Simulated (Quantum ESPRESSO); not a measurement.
# ordered Ga(1-x)Al(x)As in the cubic cell: a series in the share x of Al, part 5 of 6

What law, if any, do the results for ordered Ga(1-x)Al(x)As in the cubic cell follow against the share x of Al?

Quantum ESPRESSO 7.5; plane-wave DFT, LDA, GBRV ultrasoft pseudopotentials.

So far. Step 5 (Relaxing cell and ions, 0.25):  The last row is no step: it is a fresh SCF in the final cell with a new plane-wave basis, +2 meV from the row before. Step 8 (Variable-cell relaxation, 0.5):  The last row is no step: it is a fresh SCF in the final cell with a new plane-wave basis, +1 meV from the row before.

## Step 9: Ground state, 0.5

Contents of m2.scf.in:

```
&control
  prefix = 'm2.scf'
  outdir = './out'
  pseudo_dir = './pseudo'
  calculation = 'scf'
  tprnfor = .true.
/
&system
  ibrav = 0
  nat = 8
  ntyp = 3
  ecutwfc = 40
  ecutrho = 200
  occupations = 'fixed'
  nbnd = 36
/
&electrons
  conv_thr = 1e-09
  mixing_beta = 0.6
  electron_maxstep = 120
/
ATOMIC_SPECIES
  Al  26.9815  al_lda_v1.uspp.F.UPF
  Ga  69.7230  ga_lda_v1.4.uspp.F.UPF
  As  74.9216  as_lda_v1.uspp.F.UPF
CELL_PARAMETERS angstrom
  5.62379808600000 0.00000000000000 0.00000000000000
  0.00000000000000 5.62173220500000 0.00000000000000
  0.00000000000000 0.00000000000000 5.62379808600000
ATOMIC_POSITIONS crystal
  Al  0.000000000000 0.000000000000 0.000000000000
  Ga  0.500000000000 0.500000000000 0.000000000000
  Al  0.500000000000 0.000000000000 0.500000000000
  Ga  0.000000000000 0.500000000000 0.500000000000
  As  0.250000000200 0.250046422000 0.250000000200
  As  0.749999999800 0.749953578000 0.250000000200
  As  0.749999999800 0.250046422000 0.749999999800
  As  0.250000000200 0.749953578000 0.749999999800
K_POINTS automatic
  6 6 6 0 0 0
```

Started as:

```console
OMP_NUM_THREADS=1 mpirun -n 4 pw.x -nk 4 -in m2.scf.in > m2.scf.out
```

Log:

```text
[banner, memory and clock lines left out]
Program PWSCF v.7.5 starts
[...]
Message from routine setup:
[...]
number of electrons       =        64.00
     number of Kohn-Sham states=           36
     kinetic-energy cutoff     =      40.0000  Ry
     charge density cutoff     =     200.0000  Ry
[...]
number of k points=    40
[...]
Dense  grid:    57363 G-vectors     FFT dimensions: (  48,  48,  48)
[...]
Starting wfcs are   48 randomized atomic wfcs
[...]
estimated scf accuracy    <       5.14597641 Ry
[...]
estimated scf accuracy    <       2.80307076 Ry
[...]
estimated scf accuracy    <       0.09743014 Ry
[...]
estimated scf accuracy    <       0.00904974 Ry
[...]
estimated scf accuracy    <       0.00209473 Ry
[...]
estimated scf accuracy    <       0.00019629 Ry
[...]
estimated scf accuracy    <       0.00001095 Ry
[...]
estimated scf accuracy    <       0.00000256 Ry
[...]
estimated scf accuracy    <       0.00000011 Ry
[...]
estimated scf accuracy    <       0.00000001 Ry
[...]
highest occupied, lowest unoccupied level (ev):     5.9974    6.9997
!    total energy              =   -1002.68323445 Ry
     estimated scf accuracy    <          8.7E-10 Ry
[...]
one-electron contribution =    -912.70547291 Ry
     hartree contribution      =     478.12284870 Ry
     xc contribution           =    -228.59145670 Ry
     ewald contribution        =    -339.50915353 Ry
     convergence has been achieved in  11 iterations
[...]
Total force =     0.000106     Total SCF correction =     0.000038
[...]
```

The job ended after 43 s (4 MPI ranks of Arm Neoverse V2, shared host; peak memory 0.65 GiB).

This step gave:

* free energy: -13642.2004 eV
* valence top, on the run's zero: 5.997 eV
* conduction bottom, on the run's zero: 7.000 eV
* gap by band count: 1.002 eV

## Step 10: Complex bands with pwcond.x, 0.5

Contents of m2.cbs.in:

```
&inputcond
  outdir = './out'
  prefixl = 'm2.scf'
  band_file = 'm2.cbs'
  ikind = 0
  ewind = 4.0
  epsproj = 1e-05
  nz1 = 7
  energy0 = 3.5
  denergy = -0.1
/
3
  0.00000000 0.00000000 1.00000000
  0.50000000 0.00000000 1.00000000
  0.50000000 0.50000000 1.00000000
46
```

Started as:

```console
OMP_NUM_THREADS=1 mpirun -n 4 pwcond.x -in m2.cbs.in > m2.cbs.out
```

Log:

```text
[banner, memory and clock lines left out]
Program PWCOND v.7.5 starts

          URL

     ./out/m2.scf.save/

     IMPORTANT: XC functional enforced from input :
     Exchange-correlation= PZ
                           (   1   1   0   0   0   0   0)
     Any further DFT definition will be discarded
     Please, verify this is what you really want

     Reading collected, re-writing distributed wavefunctions

===== INPUT FILE containing the left lead =====

     GEOMETRY:

     lattice parameter (alat)  =      10.6274  a.u.
     the volume                =    1199.8479 (a.u.)^3
[...]
0.3141903  -0.0000000  -1.0000000
   0.3144263   0.0000000  -1.0000000
   0.4713781  -0.0000000  -1.0000000
   0.4714077   0.0000000  -1.0000000
 Left moving states:
   k1(2pi/a)   k2(2pi/a)   E-Ef (eV)
  -0.3141903   0.0000000  -1.0000000
  -0.3144263   0.0000000  -1.0000000
  -0.4713781   0.0000000  -1.0000000
  -0.4714077   0.0000000  -1.0000000

Note: The following floating-point exceptions are signalling: IEEE_UNDERFLOW_FLAG
Note: The following floating-point exceptions are signalling: IEEE_UNDERFLOW_FLAG
Note: The following floating-point exceptions are signalling: IEEE_UNDERFLOW_FLAG
Note: The following floating-point exceptions are signalling: IEEE_UNDERFLOW_FLAG
```

Run time: 21 min. Hardware: 4 MPI ranks; peak memory 0.71 GiB.

K across = (0, 0) in the cell's reciprocal vectors; values within 0.0025 1/Å of each other count once, columns are sorted by size at each energy, a dash where no further value was kept. The Im kz of the slowest decaying states by energy, zero at the highest filled level of the SCF mesh:

```tsv
energy (eV)	decay 1 (Å⁻¹)	decay 2 (Å⁻¹)	decay 3 (Å⁻¹)
-1.00	0.277	0.748	-
-0.90	0.277	0.733	-
-0.80	0.276	0.281	-
-0.60	0.271	0.274	0.281
-0.50	0.268	0.271	0.28
-0.40	0.264	0.268	0.279
-0.30	0.259	0.264	0.277
-0.10	0.246	0.254	0.271
0.00	0.009	0.012	0.076
0.10	0.041	0.1	0.132
0.20	0.054	0.139	0.18
0.30	0.061	0.166	0.201
0.50	0.067	0.205	0.21
0.60	0.067	0.194	0.212
0.70	0.063	0.181	0.212
0.80	0.056	0.167	0.21
0.90	0.044	0.151	0.179
1.10	0.109	0.132	0.185
1.20	0.078	0.104	0.127
1.30	0.014	0.066	0.184
1.40	0.172	0.276	0.282
1.60	0.145	0.278	0.282
1.70	0.129	0.256	0.283
1.80	0.11	0.233	0.284
1.90	0.086	0.207	0.284
2.00	0.051	0.179	0.284
2.20	0.108	0.28	0.283
2.30	0.046	0.277	0.28
2.40	0.274	0.277	1.30
2.50	0.269	0.272	1.29
2.60	0.264	0.267	1.28
2.80	0.252	0.255	1.26
2.90	0.032	0.245	1.25
3.00	0.038	0.236	1.24
3.10	0.032	0.227	1.24
3.30	0.004	0.204	1.22
3.40	0.191	1.21	1.21
3.50	0.175	1.2	1.21
```

## Step 11: Variable-cell relaxation, 0.75

System of this step: Ga(1-x)Al(x)As, x = 3/4, cubic cell. The structure is cubic, space group P-43m (No. 215). The conventional cell has a = 5.632 Å, b = 5.632 Å, c = 5.632 Å, α = 90.00°, β = 90.00°, γ = 90.00°. Nearest to Al lie 4 As at 2.44 Å. Nearest to Ga lie 4 As at 2.44 Å. Nearest to As lie 3 Al at 2.44 Å and 1 Ga at 2.44 Å. Farther neighbours are not listed.

Contents of m3.relax.in:

```
&control
  prefix = 'm3.relax'
  outdir = './out'
  pseudo_dir = './pseudo'
  nstep = 60
  forc_conv_thr = 0.0004
  calculation = 'vc-relax'
/
&system
  ibrav = 0
  nat = 8
  ntyp = 3
  ecutwfc = 50
  ecutrho = 250
  occupations = 'fixed'
/
&electrons
  conv_thr = 1e-10
  mixing_beta = 0.6
  electron_maxstep = 120
/
&ions
/
&cell
  cell_dofree = 'xyz'
  press_conv_thr = 0.3
/
ATOMIC_SPECIES
  Al  26.9815  al_lda_v1.uspp.F.UPF
  Ga  69.7230  ga_lda_v1.4.uspp.F.UPF
  As  74.9216  as_lda_v1.uspp.F.UPF
CELL_PARAMETERS angstrom
  5.63177000000000 0.00000000000000 0.00000000000000
  0.00000000000000 5.63177000000000 0.00000000000000
  0.00000000000000 0.00000000000000 5.63177000000000
ATOMIC_POSITIONS crystal
  Al  0.000000000000 0.000000000000 0.000000000000
  Al  0.500000000000 0.500000000000 0.000000000000
  Al  0.500000000000 0.000000000000 0.500000000000
  Ga  0.000000000000 0.500000000000 0.500000000000
  As  0.250000000000 0.250000000000 0.250000000000
  As  0.750000000000 0.750000000000 0.250000000000
  As  0.750000000000 0.250000000000 0.750000000000
  As  0.250000000000 0.750000000000 0.750000000000
K_POINTS automatic
  4 4 4 0 0 0
```

Started as:

```console
OMP_NUM_THREADS=1 mpirun -n 4 pw.x -nk 4 -in m3.relax.in > m3.relax.out
```

Log:

```text
[banner, memory and clock lines left out]
Program PWSCF v.7.5 starts
[...]
Message from routine setup:
[...]
number of electrons       =        48.00
     number of Kohn-Sham states=           24
     kinetic-energy cutoff     =      50.0000  Ry
     charge density cutoff     =     250.0000  Ry
[...]
number of k points=    10
[...]
Dense  grid:    80581 G-vectors     FFT dimensions: (  54,  54,  54)
[...]
Starting wfcs are   40 randomized atomic wfcs
[...]
estimated scf accuracy    <       1.09440583 Ry
[...]
estimated scf accuracy    <       0.39030461 Ry
[...]
estimated scf accuracy    <       0.01025223 Ry
[...]
estimated scf accuracy    <       0.00094096 Ry
[...]
estimated scf accuracy    <       0.00030246 Ry
[...]
estimated scf accuracy    <       0.00003740 Ry
[...]
estimated scf accuracy    <       0.00001611 Ry
[...]
estimated scf accuracy    <       0.00000502 Ry
[...]
estimated scf accuracy    <       0.00000062 Ry
[...]
estimated scf accuracy    <       0.00000026 Ry
[...]
estimated scf accuracy    <       0.00000008 Ry
[...]
estimated scf accuracy    <       0.00000002 Ry
[...]
estimated scf accuracy    <          7.9E-09 Ry
[...]
estimated scf accuracy    <          1.5E-10 Ry
[...]
highest occupied level (ev):     5.3488
!    total energy              =    -594.37979646 Ry
     estimated scf accuracy    <          3.0E-11 Ry
[...]
one-electron contribution =    -475.90714415 Ry
     hartree contribution      =     255.88760764 Ry
     xc contribution           =    -185.06472983 Ry
     ewald contribution        =    -189.29553012 Ry
     convergence has been achieved in  15 iterations
[...]
Total force =     0.000485     Total SCF correction =     0.000009
[...]
estimated scf accuracy    <       0.00000011 Ry
[...]
estimated scf accuracy    <       0.00000007 Ry
[...]
estimated scf accuracy    <          8.4E-10 Ry
[...]
estimated scf accuracy    <          7.0E-10 Ry
[...]
highest occupied level (ev):     5.3531
!    total energy              =    -594.37979888 Ry
     estimated scf accuracy    <          7.1E-11 Ry
[...]
one-electron contribution =    -475.85353758 Ry
     hartree contribution      =     255.86813637 Ry
     xc contribution           =    -185.06680675 Ry
     ewald contribution        =    -189.32759092 Ry
     convergence has been achieved in   5 iterations
[...]
Total force =     0.000360     Total SCF correction =     0.000014
[...]
estimated scf accuracy    <       0.00000028 Ry
[...]
estimated scf accuracy    <       0.00000018 Ry
[...]
estimated scf accuracy    <          2.1E-09 Ry
[...]
estimated scf accuracy    <          1.7E-09 Ry
[...]
estimated scf accuracy    <          1.8E-10 Ry
[...]
estimated scf accuracy    <          6.6E-11 Ry
[...]
estimated scf accuracy    <          7.2E-12 Ry
[...]
highest occupied level (ev):     5.3594
!    total energy              =    -594.37980037 Ry
     estimated scf accuracy    <          8.3E-14 Ry
[...]
one-electron contribution =    -475.77005044 Ry
     hartree contribution      =     255.83750136 Ry
     xc contribution           =    -185.06992772 Ry
     ewald contribution        =    -189.37732356 Ry
     convergence has been achieved in   8 iterations
[...]
Total force =     0.000134     Total SCF correction =     0.000000
[...]
number of electrons       =        48.00
     number of Kohn-Sham states=           24
     kinetic-energy cutoff     =      50.0000  Ry
     charge density cutoff     =     250.0000  Ry
[...]
number of k points=    10
[...]
Dense  grid:    80389 G-vectors     FFT dimensions: (  54,  54,  54)
[...]
Starting wfcs are   40 randomized atomic wfcs
[...]
estimated scf accuracy    <       1.24092647 Ry
[...]
estimated scf accuracy    <       0.55231800 Ry
[...]
estimated scf accuracy    <       0.01509878 Ry
[...]
estimated scf accuracy    <       0.00109105 Ry
[...]
estimated scf accuracy    <       0.00031024 Ry
[...]
estimated scf accuracy    <       0.00003662 Ry
[...]
estimated scf accuracy    <       0.00000179 Ry
[...]
estimated scf accuracy    <       0.00000135 Ry
[...]
estimated scf accuracy    <       0.00000004 Ry
[...]
estimated scf accuracy    <       0.00000004 Ry
[...]
estimated scf accuracy    <          8.6E-09 Ry
[...]
estimated scf accuracy    <          1.3E-09 Ry
[...]
estimated scf accuracy    <          6.3E-10 Ry
[...]
estimated scf accuracy    <          5.7E-12 Ry
[...]
estimated scf accuracy    <          1.3E-12 Ry
[...]
estimated scf accuracy    <          1.4E-12 Ry
[...]
highest occupied level (ev):     5.3594
!    total energy              =    -594.37979222 Ry
     estimated scf accuracy    <          1.9E-14 Ry
[...]
one-electron contribution =    -475.77002615 Ry
     hartree contribution      =     255.83750114 Ry
     xc contribution           =    -185.06994365 Ry
     ewald contribution        =    -189.37732356 Ry
     convergence has been achieved in  17 iterations
[...]
Total force =     0.000134     Total SCF correction =     0.000000
[...]
```

It took 61 s on 4 MPI ranks; peak memory 0.7 GiB.

Little changed from the start: no atom moved by 0.005 Å and no cell edge by 0.1 %.

 The last row is no step: it is a fresh SCF in the final cell with a new plane-wave basis, +0 meV from the row before.

This step gave:

| Property | Result |
| --- | --- |
| free energy | -8086.9491 eV |
| valence top, on the run's zero | 5.359 eV |

## Step 12: SCF with pw.x, 0.75

Contents of m3.scf.in:

```
&control
  prefix = 'm3.scf'
  outdir = './out'
  pseudo_dir = './pseudo'
  calculation = 'scf'
  tprnfor = .true.
/
&system
  ibrav = 0
  nat = 8
  ntyp = 3
  ecutwfc = 40
  ecutrho = 200
  occupations = 'fixed'
  nbnd = 28
/
&electrons
  conv_thr = 1e-09
  mixing_beta = 0.6
  electron_maxstep = 120
/
ATOMIC_SPECIES
  Al  26.9815  al_lda_v1.uspp.F.UPF
  Ga  69.7230  ga_lda_v1.4.uspp.F.UPF
  As  74.9216  as_lda_v1.uspp.F.UPF
CELL_PARAMETERS angstrom
  5.62980176900000 0.00000000000000 0.00000000000000
  0.00000000000000 5.62980176900000 0.00000000000000
  0.00000000000000 0.00000000000000 5.62980176900000
ATOMIC_POSITIONS crystal
  Al  0.000000000000 0.000000000000 0.000000000000
  Al  0.500000000000 0.500000000000 0.000000000000
  Al  0.500000000000 0.000000000000 0.500000000000
  Ga  0.000000000000 0.500000000000 0.500000000000
  As  0.250036692200 0.249963307800 0.249963307800
  As  0.749963307800 0.750036692200 0.249963307800
  As  0.749963307800 0.249963307800 0.750036692200
  As  0.250036692200 0.750036692200 0.750036692200
K_POINTS automatic
  6 6 6 0 0 0
```

Started as:

```console
OMP_NUM_THREADS=1 mpirun -n 4 pw.x -nk 4 -in m3.scf.in > m3.scf.out
```

Log:

```text
[banner, memory and clock lines left out]
Program PWSCF v.7.5 starts
[...]
Message from routine setup:
[...]
number of electrons       =        48.00
     number of Kohn-Sham states=           28
     kinetic-energy cutoff     =      40.0000  Ry
     charge density cutoff     =     200.0000  Ry
[...]
number of k points=    20
[...]
Dense  grid:    57555 G-vectors     FFT dimensions: (  48,  48,  48)
[...]
Starting wfcs are   40 randomized atomic wfcs
[...]
estimated scf accuracy    <       1.10059563 Ry
[...]
estimated scf accuracy    <       0.40168039 Ry
[...]
estimated scf accuracy    <       0.01353255 Ry
[...]
estimated scf accuracy    <       0.00150123 Ry
[...]
estimated scf accuracy    <       0.00017632 Ry
[...]
estimated scf accuracy    <       0.00001554 Ry
[...]
estimated scf accuracy    <       0.00000304 Ry
[...]
estimated scf accuracy    <       0.00000104 Ry
[...]
estimated scf accuracy    <       0.00000014 Ry
[...]
estimated scf accuracy    <       0.00000004 Ry
[...]
estimated scf accuracy    <          1.3E-09 Ry
[...]
highest occupied, lowest unoccupied level (ev):     5.3581    6.4063
!    total energy              =    -594.37781449 Ry
     estimated scf accuracy    <          2.4E-10 Ry
[...]
one-electron contribution =    -475.76997671 Ry
     hartree contribution      =     255.84145519 Ry
     xc contribution           =    -185.07196940 Ry
     ewald contribution        =    -189.37732356 Ry
     convergence has been achieved in  12 iterations
[...]
Total force =     0.000155     Total SCF correction =     0.000025
[...]
```

Wall time 20 s (4 MPI ranks); peak memory 0.48 GiB; 79 s of CPU time.

Read from the output:

* free energy: -8086.9221 eV
* valence top, on the run's zero: 5.358 eV
* conduction bottom, on the run's zero: 6.406 eV
* gap by band count: 1.048 eV

## Step 13: Complex band structure, 0.75

Contents of m3.cbs.in:

```
&inputcond
  outdir = './out'
  prefixl = 'm3.scf'
  band_file = 'm3.cbs'
  ikind = 0
  ewind = 4.0
  epsproj = 1e-05
  nz1 = 7
  energy0 = 3.5
  denergy = -0.1
/
3
  0.00000000 0.00000000 1.00000000
  0.50000000 0.00000000 1.00000000
  0.50000000 0.50000000 1.00000000
46
```

Started as:

```console
OMP_NUM_THREADS=1 mpirun -n 4 pwcond.x -in m3.cbs.in > m3.cbs.out
```

Log:

```text
[banner, memory and clock lines left out]
Program PWCOND v.7.5 starts

          URL

     ./out/m3.scf.save/

     IMPORTANT: XC functional enforced from input :
     Exchange-correlation= PZ
                           (   1   1   0   0   0   0   0)
     Any further DFT definition will be discarded
     Please, verify this is what you really want

     Reading collected, re-writing distributed wavefunctions

===== INPUT FILE containing the left lead =====

     GEOMETRY:

     lattice parameter (alat)  =      10.6388  a.u.
     the volume                =    1204.1370 (a.u.)^3
[...]
0.4407565   0.0000000  -1.0000000
   0.4523130  -0.0000000  -1.0000000
   0.4523130  -0.0000000  -1.0000000
 Left moving states:
   k1(2pi/a)   k2(2pi/a)   E-Ef (eV)
  -0.2355806   0.0000000  -1.0000000
  -0.4358463   0.0000000  -1.0000000
  -0.4407562   0.0000000  -1.0000000
  -0.4523131   0.0000000  -1.0000000
  -0.4523131   0.0000000  -1.0000000

Note: The following floating-point exceptions are signalling: IEEE_UNDERFLOW_FLAG
Note: The following floating-point exceptions are signalling: IEEE_UNDERFLOW_FLAG
Note: The following floating-point exceptions are signalling: IEEE_UNDERFLOW_FLAG
Note: The following floating-point exceptions are signalling: IEEE_UNDERFLOW_FLAG
```

Run time: 20 min. Hardware: 4 MPI ranks; peak memory 0.7 GiB.

K across = (0, 0) in the cell's reciprocal vectors; values within 0.0025 1/Å of each other count once, columns are sorted by size at each energy, a dash where no further value was kept. The Im kz of the slowest decaying states by energy, zero at the highest filled level of the SCF mesh:

```tsv
energy (eV)	decay 1 (Å⁻¹)	decay 2 (Å⁻¹)	decay 3 (Å⁻¹)
-1.00	0.262	0.273	0.287
-0.80	0.266	0.273	0.294
-0.60	0.267	0.271	0.298
-0.40	0.265	0.3	0.59
-0.10	0.251	0.26	0.298
0.00	0.009	0.012	0.245
0.10	0.048	0.107	0.238
0.30	0.075	0.183	0.216
0.50	0.087	0.211	0.233
0.70	0.09	0.193	0.219
0.90	0.084	0.159	0.203
1.10	0.063	0.118	0.197
1.40	0.142	0.215	0.294
1.60	0.114	0.192	0.3
1.80	0.075	0.163	0.25
2.00	0.124	0.182	0.302
2.20	0.06	0.083	0.299
2.40	0.018	0.294	1.32
2.60	0.285	1.30	1.38
2.90	0.02	0.267	1.28
3.10	0.251	1.26	1.33
3.30	0.015	0.231	1.24
3.50	0.012	0.206	1.22
```

(Part 5 of 6 ends here.)

[Logs are printed without paths, hosts, clocks, repeated set-up lines and the standing remarks that a program may print on its own settings, such as how far it seeks lower states.]

[Hosts, paths, dates, database ids (printed as entryN), source tags and the programs' standing remarks are cut or masked in the printed files.]

[Maps of the electrostatic potential energy from the unnamed code leave out the sawtooth potential of an applied field or a dipole correction, so their vacuum need not be flat; planar profiles and work functions include it.]
